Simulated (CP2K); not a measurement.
Consider 3-acetylpyridine at its PBE geometry (Å).

```xyz
16

C    -2.4502    0.3151    0.6100
C    -1.5865   -0.4719   -0.3579
O    -2.0943   -1.2532   -1.1624
C    -0.0998   -0.2778   -0.3109
C     0.5300    0.5711    0.6102
C     1.9192    0.6799    0.5897
C     2.6332   -0.0625   -0.3547
N     2.0570   -0.8826   -1.2549
C     0.7188   -0.9764   -1.2193
H    -2.2982    1.3970    0.4853
H    -2.1938    0.0704    1.6516
H    -3.5007    0.0699    0.4291
H    -0.0518    1.1367    1.3371
H     2.4451    1.3257    1.2918
H     3.7234   -0.0010   -0.3975
H     0.2486   -1.6405   -1.9472
```

Method: CP2K XAS_TDP, all-electron GAPW, PBEh(45%), aug-cc-pVDZ, TDA, GW2X-corrected core level, no relativity.

Question: Where do the C K-edge lines lie, and how strong are they?

Leading lines: C1 291.09 eV, C2 288.15 eV, C4 286.65 eV, C5 286.78 eV, C6 287.31 eV and C7 287.15 eV. The leading line of an atom is its first one with 35 % of the strongest within 2.5 eV of its lowest line over the strength cut. Core ionisation energies at this level: C5 293.01, C7 293.25, C4 292.30, C6 292.57, C1 292.70 and C2 295.24 eV.

The first six lines of each atom computed with a strength over 0.0015:

```
                     atom  energy (eV)  states  strength, one atom  above the computed threshold
 C1 (bonded to C and 3 H)       290.37       1              0.0060                              
                                290.48       1              0.0041                              
                                291.09       1              0.0174                              
                                291.35       1              0.0196                              
                                291.98       1              0.0038                              
                                292.45       1              0.0059                              
 C2 (bonded to 2 C and O)       288.15       1              0.0623                              
                                292.56       1              0.0017                              
                                293.13       1              0.0085                              
                                294.37       1              0.0017                              
                                294.45       1              0.0021                              
                                295.11       1              0.0016                              
       C4 (bonded to 3 C)       286.65       1              0.0324                              
                                289.76       1              0.0204                              
                                291.96       1              0.0023                              
                                292.59       1              0.0021                           yes
                                293.04       1              0.0018                           yes
                                293.31       1              0.0063                           yes
 C5 (bonded to 2 C and H)       286.78       1              0.0532                              
                                290.73       1              0.0114                              
                                291.95       1              0.0026                              
                                291.98       1              0.0021                              
                                292.08       1              0.0025                              
                                292.77       1              0.0021                              
 C6 (bonded to 2 C and H)       287.31       1              0.0490                              
                                290.28       1              0.0116                              
                                291.24       1              0.0054                              
                                291.39       1              0.0020                              
                                291.66       1              0.0020                              
                                292.58       1              0.0017                           yes
C7 (bonded to C, N and H)       287.15       1              0.0539                              
                                291.20       1              0.0112                              
                                291.86       1              0.0066                              
                                292.08       1              0.0032                              
                                292.70       1              0.0017                              
                                292.81       1              0.0021
```

Lines are vertical, at one geometry, with no vibrational structure. GW2X ionisation energies and lines can be off by 1 to 2 eV either way, and a good line position may hide errors that cancel. These values hold no scalar relativity, about 0.1 eV for C 1s. Rydberg lines, and the discretised continuum above threshold, depend on the basis and the box.

The run (CP2K, core-level spectrum, PBEh(45%), all-electron, C7H7NO, 16 atoms, basis aug-cc-pVDZ) took 1.7 min on 2 threads of Arm Neoverse V1, shared host.

[Banner, clock and machine lines of the logs are left out without a mark of their own.]

[Logs are printed without paths, hosts, clocks, repeated set-up lines and the standing remarks that a program may print on its own settings, such as how far it seeks lower states.]

[Hosts, paths, dates, database ids (printed as entryN), source tags and the programs' standing remarks are cut or masked in the printed files.]
